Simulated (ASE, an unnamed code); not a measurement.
# 60-degree dislocation dipole in AlN (shuffle set) (120 atoms): cost and accuracy of settings, part 2 of 3

Aim: see how far forces, energy and pressure of 60-degree dislocation dipole in AlN (shuffle set) (120 atoms) move when the settings change, and what each change costs. A setting counts as converged where the r.m.s. difference of forces stays under 1 % of the r.m.s. force.

unnamed code; Kohn-Sham DFT, PBE, PAW (set soft_2), plane waves.

The cell: 60 Al and 60 N. The cell is under 6 Å thick along one periodic direction. The host structure and its lattice constant were typed by rule, without a check against the phase diagram.

So far. Step 3 (Cutoff 200 eV): Forces differ from the reference by 136 meV/Å r.m.s., 15 % of their size, far over a tolerance of 1 %; the energy by +1836 meV/atom and the pressure by +12 GPa. The setting is coarser than the default on purpose.

## Step 4: Spin polarised

Spin is switched on, but no starting moments are typed.

The input, input.yaml:

```yaml
crystal:
  lattice:
    - [26.82191, 0.0, 0.0]
    - [1.3411, 15.17277, -0.77425]
    - [0.0, 0.0, 3.09713]
  atoms:
    [... the 120 atom lines of step 2 ...]
kpoints:
  mp_grid: { grid: [1, 1, 5] }
hamiltonian:
  xc: pbe
scf:
  occupations: { method: gaussian, width: 0.025 }
  lower_state_search: "off"
output:
  forces: true
  stress: true
  populations: true
  dos:
    method: { smearing: { sigma: 0.08 } }
    de: 0.1
    projected: { site_lists: { Al: [Al], "N": ["N"] } }
  eigenvalues: true
magnetization:
  spin_polarized: true
```

Launch:

```console
$ dft run input.yaml --threads 4 --pin off --max-ram 8192MiB --backend cpu --events-out ev --progress --plain --runs-dir out
```

Numbers of over 12 decimals in the logs are rounded to 6 here.

The program printed:

```text
[...]
Crystal: 120 atoms, lattice volume = 1260.416 Å³
Basis set: ecut = 420 eV, 24609 PW (Γ), exchange–correlation on 360×216×48 points (8 copies of the dense FFT grid, shifted against one another)
Bands: 360, of which v1, the nominal top of the filled ones, is band 240 counted from 1 (239 counted from 0)
Symmetry: 1 space group operations
[...]
k-points: 3 of 5 (time reversal used)
[...]
SCF iter   1: F=—  HF=-55524.545771 eV  |F-HF|=—  |Δ(HF+E_count)|=         —  Δρ=6.97e-2 (↑6.97e-2 ↓6.97e-2)  dr2=3.07e2  dr2_m=0.00e0  M=0.000 μB ∫|m|=0.000 μB  β_m=0.30  ethr=3.10e-3  ⟨swp⟩=6.3  Hψ=4801  notcnv=0  defer=149
[...]
spin=Collinear: Resta preconditioning applied to the charge; magnetization (m = ρ↑ − ρ↓) channel mixes plain (no charge-response kernel on spin).
SCF iter   2: F=—  HF=-55454.660571 eV  |F-HF|=—  |Δ(HF+E_count)|=    6.99e1  Δρ=3.28e-2 (↑3.28e-2 ↓3.28e-2)  dr2=7.06e1  dr2_m=0.00e0  M=0.000 μB ∫|m|=0.000 μB  β_m=0.42  ethr=3.10e-3  ⟨swp⟩=3.0  Hψ=1994  notcnv=0  defer=344
SCF iter   3: F=—  HF=-55439.592589 eV  |F-HF|=—  |Δ(HF+E_count)|=    1.51e1  Δρ=1.79e-2 (↑1.79e-2 ↓1.79e-2)  dr2=6.66e1  dr2_m=0.00e0  M=0.000 μB ∫|m|=0.000 μB  β_m=0.61  ethr=3.10e-3  ⟨swp⟩=2.7  Hψ=1987  notcnv=0  defer=342
[...]
SCF iter  33: F=—  HF=-55436.060525 eV  |F-HF|=—  |Δ(HF+E_count)|=   1.22e-7  Δρ=2.01e-6 (↑1.74e-6 ↓2.01e-6)  dr2=3.11e-7  dr2_m=4.01e-9  M=0.759 μB ∫|m|=0.827 μB  β_m=0.63  ethr=1.37e-10  ⟨swp⟩=2.0  Hψ=2509  notcnv=0  defer=677
SCF iter  34: F=-55436.060525 eV  HF=-55436.060525 eV  |F-HF|=5.36e-9  |Δ(HF+E_count)|=   3.52e-8  Δρ=3.67e-7 (↑3.43e-7 ↓3.67e-7)  dr2=8.39e-9  dr2_m=2.03e-10  M=0.759 μB ∫|m|=0.827 μB  ethr=2.08e-11  ⟨swp⟩=15.7  Hψ=15025  notcnv=0
SCF 1 converged in 34 iterations: F = -55436.060525 eV  dr2 = 8.39e-9
[...]
SCF converged after 34 iterations
Magnetization: 0.7589 μB (240.3794 up, 239.6206 down)
Absolute magnetization: 0.8305 μB (∫|ρ↑−ρ↓|, with the PAW one-centre terms)
[...]
Per-site moments (μB) at R_I (Å): [(1.8603420714530566e-6, 0.765323), (3.29535871644484e-5, 0.783065), (1.706883387127432e-6, 0.787598), (2.0379141016833087e-5, 0.771870), (1.027415470853275e-6, 0.772047), [...]
Free energy (F): -55436.060525 eV
[...]
Internal energy: -55436.056981 eV  (E = F + TS)
E sigma→0 (E₀):  -55436.058753 eV
Entropy (-TS):   -0.003544 eV (-0.030 meV/atom)
Fermi energy:    8.593604 eV
[...]
Σ components = -55436.060525   (vs F -55436.060525, Δ=0.00e0)
--- Forces (eV/Å), atoms counted from 1 ---
  atom   1  Al    -0.68991671     0.67921946     0.34507747
  atom   2  N      0.92714101    -0.41039219     0.43629246
  atom   3  Al    -0.85894361     0.43955337    -0.18090524
  atom   4  N      1.12579057    -0.79487414     0.60846814
[...]
atom 120  N     -0.42333234     0.22453653     0.00568295
  max |Σ_I F_I| component: 1.01e-4 eV/Å
--- Stress (GPa, compression-positive) ---
        5.014280       0.832504       0.299612
        0.832533       6.770441       1.627659
        0.299614       1.627653       4.172095
  P = ⅓ Tr σ = 5.3189 GPa (53.189 kbar)
--- Band table (eV; the first three rows and the last of 6) ---
[...]
--- Löwdin populations: 120 sites ---
  site symbol       q [e]    m [muB]
     0     Al      1.9242    -0.0000
     1      N      5.9954     0.0000
     2     Al      1.9446     0.0000
[...]
119      N      6.0009     0.0000
  spilling = 0.007819 (of n_electrons = 480.000000)
```

The job ended after 3 min (4 threads of Intel Xeon 6975P-C (Granite Rapids), shared host; peak memory 5.2 GiB).

The program notes that spin was on with no starting moments and it cut back its work space to fit the memory limit.

Keys that differ from the reference: magnetization.spin_polarized = true and scf.lower_state_search = "off".

Forces differ from the reference by 35 meV/Å r.m.s., 3.8 % of their size; the energy by -0.51 meV/atom. It took 3 min and 34 cycles; the reference's time can't be set against it, since the two runs asked for unlike analyses.

The run gave:

- free energy: -55436.0605 eV
- free energy per atom: -461.9672 eV/atom
- SCF cycles: 34
- pressure: 5.319 GPa
- r.m.s. force component: 0.9169 eV/Å
- longest force: 4.337 eV/Å
- Fermi energy: 8.594 eV
- levels partly filled by over 2 per cent: 2
- total moment: 0.7589 μB
- absolute moment: 0.8305 μB
- spilling of the projection: 0.007819

Length of the force by element and coordination:

```csv
element,coordination,atoms,mean length of the force (eV/Å),spread,least,most
Al,all,60,1.27,0.966,0.147,4.01
Al,3,1,3.56,0,3.56,3.56
Al,4,58,1.22,0.929,0.147,4.01
Al,5,1,2.00,0,2.00,2.00
N,all,60,1.27,0.941,0.115,4.34
```

Löwdin charges by element and coordination (they lack the spilled electrons, 0.031 e an atom on average):

```csv
element,coordination,atoms,mean charge (e),spread,least,most
Al,all,60,1.07,0.0218,0.963,1.10
Al,3,1,1.01,0,1.01,1.01
Al,4,58,1.07,0.0207,0.963,1.10
Al,5,1,1.09,0,1.09,1.09
N,all,60,-1.01,0.0249,-1.09,-0.918
```

Magnetic moments by element and coordination:

```csv
element,coordination,atoms,mean moment (μB),spread,least,most
Al,all,60,7.0e-4,0.0024,-5.0e-4,0.0144
Al,3,1,0.0144,0,0.0144,0.0144
Al,4,58,5.0e-4,0.0017,-1.0e-4,0.0121
Al,5,1,-5.0e-4,0,-5.0e-4,-5.0e-4
N,all,60,0.0051,0.0184,-2.0e-4,0.122
```

States in the cell by windows of 1 eV, zero at the Fermi level; the larger projections on atomic orbitals stand beside the total:

```csv
from (eV),to (eV),total up,total down,N p,Al p,Al s,N s
-18,-17,0.8,0.8,0.0,0.4,0.4,0.7
-17,-16,4.8,4.7,0.1,2.5,2.0,4.9
-16,-15,14.6,14.6,0.3,8.2,3.8,16.8
-15,-14,26.5,26.5,0.4,14.1,3.6,34.7
-14,-13,12.0,12.0,0.1,6.2,0.9,16.8
-13,-12,1.4,1.4,0.0,0.6,0.1,2.0
-12,-9,0.0,0.0,0.0,0.0,0.0,0.0
-9,-8,1.5,1.2,1.5,0.6,0.5,0.1
-8,-7,7.0,7.2,8.6,3.0,2.2,0.4
-7,-6,24.2,24.2,30.9,8.3,7.1,1.9
-6,-5,24.1,24.1,32.0,7.7,5.8,2.4
-5,-4,25.0,25.0,36.8,8.0,3.3,1.6
-4,-3,38.9,38.9,61.9,11.2,2.7,1.2
-3,-2,40.7,40.7,70.2,8.6,1.2,0.5
-2,-1,15.7,15.8,28.4,2.2,0.2,0.1
-1,0,3.1,2.5,4.8,0.5,0.1,0.2
0,1,0.7,1.1,0.7,0.6,0.2,0.2
1,2,1.4,1.7,0.3,1.7,0.1,0.5
2,3,4.8,4.6,1.3,4.9,0.5,1.5
3,4,11.8,11.9,4.3,11.8,1.1,3.4
4,5,18.9,18.9,7.7,17.8,2.1,5.3
```

The curve was stored every 0.100 eV, coarse against its broadening of 0.08 eV, so these counts are rough.

The levels nearest the highest filled one (over half full), pooled over k-points and spins:

```csv
level less the highest filled one (eV),occupation
-0.266,1
-0.255,1
-0.226,1
-0.0895,1
-0.0266,0.949
0,0.551
0.0758,0
0.182,0
0.508,0
0.554,0
0.644,0
1.07,0
```

## Step 5: K-mesh 2×2×6

Large cells are often run on few k-points; this run checks whether the reference had enough.

input.yaml, the sections that differ from step 4:

```yaml
kpoints:
  mp_grid: { grid: [2, 2, 6] }
scf:
  occupations: { method: gaussian, width: 0.025 }
output:
  forces: true
  stress: true
  populations: true
  dos:
    method: { smearing: { sigma: 0.15 } }
    de: 0.1
    projected: { site_lists: { Al: [Al], "N": ["N"] } }
  eigenvalues: true
# crystal, hamiltonian: as in step 4
# magnetization: removed
```

The program printed:

```text
[...]
Crystal: 120 atoms, lattice volume = 1260.416 Å³
Basis set: ecut = 420 eV, 24609 PW (Γ), exchange–correlation on 360×216×48 points (8 copies of the dense FFT grid, shifted against one another)
Bands: 360, of which v1, the nominal top of the filled ones, is band 240 counted from 1 (239 counted from 0)
Symmetry: 1 space group operations
[...]
k-points: 16 of 24 (time reversal used)
[...]
SCF iter   1: F=—  HF=-55436.625201 eV  |F-HF|=—  |Δ(HF+E_count)|=         —  Δρ=4.27e-3  dr2=4.29e0  ethr=1.77e-3  ⟨swp⟩=5.8  Hψ=25787  notcnv=0  defer=1057
[...]
SCF iter  16: F=—  HF=-55436.116072 eV  |F-HF|=—  |Δ(HF+E_count)|=   5.91e-6  Δρ=4.27e-6  dr2=1.98e-6  ethr=5.33e-9  ⟨swp⟩=2.0  Hψ=5453  notcnv=0  defer=1815
SCF iter  17: F=-55436.116071 eV  HF=-55436.116071 eV  |F-HF|=1.92e-8  |Δ(HF+E_count)|=   3.46e-7  Δρ=9.10e-7  dr2=2.40e-8  ethr=2.08e-11  ⟨swp⟩=18.0  Hψ=40793  notcnv=0
SCF 1 converged in 17 iterations: F = -55436.116071 eV  dr2 = 2.40e-8
[...]
SCF converged after 17 iterations
Free energy (F): -55436.116071 eV
[...]
Internal energy: -55436.112157 eV  (E = F + TS)
E sigma→0 (E₀):  -55436.114114 eV
Entropy (-TS):   -0.003914 eV (-0.033 meV/atom)
Fermi energy:    8.638777 eV
[...]
Σ components = -55436.116071   (vs F -55436.116071, Δ=0.00e0)
--- Forces (eV/Å), atoms counted from 1 ---
  atom   1  Al    -0.71991923     0.67730555     0.34503049
  atom   2  N      0.95484107    -0.41384578     0.43586298
  atom   3  Al    -0.89025096     0.44326518    -0.18066514
  atom   4  N      1.16032710    -0.80132676     0.60862357
[...]
atom 120  N     -0.38813370     0.21912564     0.00571633
  max |Σ_I F_I| component: 1.40e-4 eV/Å
--- Stress (GPa, compression-positive) ---
        5.008899       0.842018       0.312884
        0.842048       6.847445       1.631831
        0.312886       1.631826       4.082935
  P = ⅓ Tr σ = 5.3131 GPa (53.131 kbar)
--- Band table (eV; the first three rows and the last of 16) ---
[...]
--- Löwdin populations: 120 sites ---
  site symbol       q [e]
     0     Al      1.9245
     1      N      5.9950
     2     Al      1.9450
[...]
119      N      6.0006
  spilling = 0.007816 (of n_electrons = 480.000000)
```

The job ended after 7 min (4 threads; peak memory 5.9 GiB).

Forces differ from the reference by 5.9 meV/Å r.m.s., 0.64 % of their size, within a tolerance of 1 %; the energy by -0.97 meV/atom. It took 7 min and 17 cycles; the reference's time can't be set against it, since the two runs asked for unlike analyses.

## Step 6: Cutoff 600 eV

The basis is enlarged, to see how much basis error the reference still holds. It goes from 420 to 600 eV.

input.yaml, the sections that differ from step 5:

```yaml
kpoints:
  mp_grid: { grid: [1, 1, 5] }
output:
  forces: true
  stress: true
  populations: true
  dos:
    method: { smearing: { sigma: 0.1 } }
    de: 0.1
    projected: { site_lists: { Al: [Al], "N": ["N"] } }
  eigenvalues: true
basis:
  ecutwfc: "600 eV"
# crystal, hamiltonian, scf: as in step 5
```

The program printed:

```text
[...]
Crystal: 120 atoms, lattice volume = 1260.416 Å³
Basis set: ecut = 600 eV, 42031 PW (Γ), exchange–correlation on 432×250×50 points (8 copies of the dense FFT grid, shifted against one another)
Bands: 360, of which v1, the nominal top of the filled ones, is band 240 counted from 1 (239 counted from 0)
Symmetry: 1 space group operations
[...]
k-points: 3 of 5 (time reversal used)
[...]
SCF iter   1: F=—  HF=-55436.863755 eV  |F-HF|=—  |Δ(HF+E_count)|=         —  Δρ=4.32e-3  dr2=4.29e0  ethr=1.77e-3  ⟨swp⟩=6.0  Hψ=4936  notcnv=0  defer=172
[...]
SCF iter  22: F=—  HF=-55436.301083 eV  |F-HF|=—  |Δ(HF+E_count)|=   1.90e-8  Δρ=1.19e-6  dr2=1.34e-7  ethr=2.88e-10  ⟨swp⟩=1.0  Hψ=741  notcnv=0  defer=336
SCF iter  23: F=-55436.301083 eV  HF=-55436.301083 eV  |F-HF|=2.11e-8  |Δ(HF+E_count)|=   3.00e-9  Δρ=5.15e-7  dr2=2.24e-8  ethr=2.08e-11  ⟨swp⟩=17.7  Hψ=6462  notcnv=0
SCF 1 converged in 23 iterations: F = -55436.301083 eV  dr2 = 2.24e-8
[...]
SCF converged after 23 iterations
Free energy (F): -55436.301083 eV
[...]
Internal energy: -55436.293478 eV  (E = F + TS)
E sigma→0 (E₀):  -55436.297280 eV
Entropy (-TS):   -0.007605 eV (-0.063 meV/atom)
Fermi energy:    8.658315 eV
[...]
Σ components = -55436.301083   (vs F -55436.301083, Δ=0.00e0)
--- Forces (eV/Å), atoms counted from 1 ---
  atom   1  Al    -0.72124051     0.67687778     0.34496709
  atom   2  N      0.95467568    -0.41373312     0.43649115
  atom   3  Al    -0.89160253     0.44377041    -0.18097646
  atom   4  N      1.16270614    -0.80237234     0.60872508
[...]
atom 120  N     -0.38599577     0.21892962     0.00572986
  max |Σ_I F_I| component: 5.59e-5 eV/Å
--- Stress (GPa, compression-positive) ---
        4.972390       0.860285       0.326122
        0.860316       6.815320       1.638644
        0.326125       1.638639       4.131488
  P = ⅓ Tr σ = 5.3064 GPa (53.064 kbar)
--- Band table (eV) ---
[...]
--- Löwdin populations: 120 sites ---
  site symbol       q [e]
     0     Al      1.9248
     1      N      5.9945
     2     Al      1.9453
[...]
119      N      6.0001
  spilling = 0.007848 (of n_electrons = 480.000000)
```

Elapsed: 2.6 min, on 4 threads; peak memory 5.4 GiB; 9.4 min of CPU time.

Forces differ from the reference by 0.32 meV/Å r.m.s., 0.034 % of their size, well within a tolerance of 1 %; the energy by -2.5 meV/atom. It took 2.6 min and 23 cycles; the reference's time can't be set against it, since the two runs asked for unlike analyses.

## Step 7: Functional r2SCAN (500 eV)

The meta-GGA r2SCAN uses the kinetic energy density as well as the density and its gradient. Besides, the cutoff goes from 420 to 500 eV.

This step: Kohn-Sham DFT, r2SCAN, PAW (set soft_2), plane waves (unnamed code).

Changes to input.yaml since step 6:

```diff
@@ -10,3 +10,3 @@
 hamiltonian:
-  xc: pbe
+  xc: r2scan
 scf:
@@ -22,3 +22 @@
   eigenvalues: true
-basis:
-  ecutwfc: "600 eV"
```

The program printed:

```text
[...]
Crystal: 120 atoms, lattice volume = 1260.416 Å³
Basis set: ecut = 500 eV, 32123 PW (Γ), exchange–correlation on 800×480×96 points (64 copies of the dense FFT grid, shifted against one another)
Bands: 360, of which v1, the nominal top of the filled ones, is band 240 counted from 1 (239 counted from 0)
Symmetry: 1 space group operations
[...]
k-points: 3 of 5 (time reversal used)
[...]
SCF iter   1: F=—  HF=-55685.291712 eV  |F-HF|=—  |Δ(HF+E_count)|=         —  Δρ=8.48e-3  dr2=5.35e0  dr2_τ=9.38e0  ethr=1.77e-3  ⟨swp⟩=6.0  Hψ=4933  notcnv=0  defer=180
[...]
SCF iter  18: F=—  HF=-55688.727417 eV  |F-HF|=—  |Δ(HF+E_count)|=   5.63e-4  Δρ=9.59e-6  dr2=6.06e-6  dr2_τ=1.31e-7  ethr=5.01e-9  ⟨swp⟩=2.0  Hψ=750  notcnv=0  defer=336
SCF iter  19: F=-55688.727417 eV  HF=-55688.727417 eV  |F-HF|=4.37e-11  |Δ(HF+E_count)|=   6.53e-8  Δρ=1.95e-6  dr2=4.46e-8  dr2_τ=8.76e-9  ethr=2.08e-11  ⟨swp⟩=21.0  Hψ=7730  notcnv=0
SCF 1 converged in 19 iterations: F = -55688.727417 eV  dr2 = 4.46e-8
[...]
SCF converged after 19 iterations
Free energy (F): -55688.727417 eV
[...]
Internal energy: -55688.719840 eV  (E = F + TS)
E sigma→0 (E₀):  -55688.723629 eV
Entropy (-TS):   -0.007577 eV (-0.063 meV/atom)
Fermi energy:    8.631767 eV
[...]
Σ components = -55688.727417   (vs F -55688.727417, Δ=0.00e0)
--- Forces (eV/Å), atoms counted from 1 ---
  atom   1  Al    -0.82939652     0.68373763     0.32124047
  atom   2  N      1.04398516    -0.44560965     0.46703126
  atom   3  Al    -0.96781470     0.47114131    -0.21474967
  atom   4  N      1.24721078    -0.85386853     0.65440884
[...]
atom 120  N     -0.34878998     0.22188585     0.02648329
  max |Σ_I F_I| component: 2.05e-4 eV/Å
--- Stress (GPa, compression-positive) ---
        0.381611       0.935289       0.365257
        0.935293       2.460613       1.654146
        0.365264       1.654130      -0.482677
  P = ⅓ Tr σ = 0.7865 GPa (7.865 kbar)
--- Band table (eV) ---
[...]
--- Löwdin populations: 120 sites ---
  site symbol       q [e]
     0     Al      1.8722
     1      N      6.0417
     2     Al      1.8918
[...]
119      N      6.0474
  spilling = 0.008601 (of n_electrons = 480.000000)
```

Run time: 2.7 min. Hardware: 4 threads; peak memory 5.6 GiB; 9.9 min of CPU time.

Forces differ from the reference by 61 meV/Å r.m.s., 6.6 % of their size; the pressure by -4.5 GPa. It took 2.7 min and 19 cycles; the reference's time can't be set against it, since the two runs asked for unlike analyses.

## Step 8: Γ point alone

Γ alone is the cheapest sampling; it is sound only if the cell is large enough.

This step: Kohn-Sham DFT, PBE, PAW (set soft_2), plane waves (unnamed code).

input.yaml, the sections that differ from step 7:

```yaml
kpoints:
  mp_grid: { grid: [1, 1, 1] }
hamiltonian:
  xc: pbe
output:
  forces: true
  stress: true
  populations: true
  dos:
    method: { smearing: { sigma: 0.15 } }
    de: 0.1
    projected: { site_lists: { Al: [Al], "N": ["N"] } }
  eigenvalues: true
# crystal, scf: as in step 7
```

The program printed:

```text
[...]
Crystal: 120 atoms, lattice volume = 1260.416 Å³
Basis set: ecut = 420 eV, 24609 PW (Γ), exchange–correlation on 360×216×48 points (8 copies of the dense FFT grid, shifted against one another)
Bands: 360, of which v1, the nominal top of the filled ones, is band 240 counted from 1 (239 counted from 0)
Symmetry: 1 space group operations
[...]
k-points: 1
[...]
SCF iter   1: F=—  HF=-55331.170380 eV  |F-HF|=—  |Δ(HF+E_count)|=         —  Δρ=5.10e-2  dr2=2.04e1  ethr=1.77e-3  ⟨swp⟩=6.0  Hψ=1626  notcnv=0  defer=58
[...]
SCF iter  24: F=-55328.568903 eV  HF=-55328.568903 eV  |F-HF|=1.12e-9  |Δ(HF+E_count)|=   1.20e-8  Δρ=5.09e-7  dr2=3.84e-9  ethr=2.08e-11  ⟨swp⟩=2.0  Hψ=791  notcnv=0
SCF 1 converged in 24 iterations: F = -55328.568903 eV  dr2 = 3.84e-9
[...]
SCF converged after 24 iterations
Free energy (F): -55328.568903 eV
[...]
Internal energy: -55328.552628 eV  (E = F + TS)
E sigma→0 (E₀):  -55328.560766 eV
Entropy (-TS):   -0.016275 eV (-0.136 meV/atom)
Fermi energy:    9.013505 eV
[...]
--- Forces (eV/Å), atoms counted from 1 ---
  atom   1  Al     0.24424699    -0.23779493     0.34511494
  atom   2  N     -0.09671116     0.41791902     0.45492914
  atom   3  Al     0.04830862    -0.37077288    -0.23499372
  atom   4  N      0.02464996     0.18655986     0.66989093
  atom   5  Al     1.33708406    -0.56315984    -0.35305305
  atom   6  N     -0.81640514     0.70284979     0.75058074
  atom   7  Al     0.72465026    -0.54760161    -0.06977567
  atom   8  N     -0.73770192     0.62363696    -0.11043132
  atom   9  Al    -0.01501562    -0.81512096    -0.26328496
  atom  10  N     -0.21927581     0.82134098    -0.65432416
  atom  11  Al     1.14124222    -0.48631294     0.50055389
  atom  12  N     -0.82200761     0.85147319     0.89394584
  atom  13  Al     1.13089461    -0.60728106    -0.75968304
  atom  14  N     -1.07160407     0.22097509     0.82702245
[...]
atom 119  Al     1.32733768    -0.46430479     0.11493336
  atom 120  N     -1.22528121     0.90948168     0.02915676
  max |Σ_I F_I| component: 1.78e-3 eV/Å
--- Stress (GPa, compression-positive) ---
        7.591132       4.870600       0.308488
        4.870645      12.465230       1.505973
        0.308494       1.505985      14.661033
  P = ⅓ Tr σ = 11.5725 GPa (115.725 kbar)
--- Band table (eV) ---
[...]
--- Löwdin populations: 120 sites ---
  site symbol       q [e]
     0     Al      1.8385
     1      N      6.0512
     2     Al      1.8625
[...]
119      N      6.0611
  spilling = 0.010843 (of n_electrons = 480.000000)
```

It took 19 s on 4 threads; peak memory 1.7 GiB.

Forces differ from the reference by 759 meV/Å r.m.s., 82 % of their size, far over a tolerance of 1 %; the energy by +895 meV/atom and the pressure by +6.3 GPa. The setting is coarser than the default on purpose.

[end of part 2 of 3]

[Logs are printed without paths, hosts, clocks, repeated set-up lines and the standing remarks that a program may print on its own settings, such as how far it seeks lower states.]

[Hosts, paths, dates, database ids (printed as entryN), source tags and the programs' standing remarks are cut or masked in the printed files.]
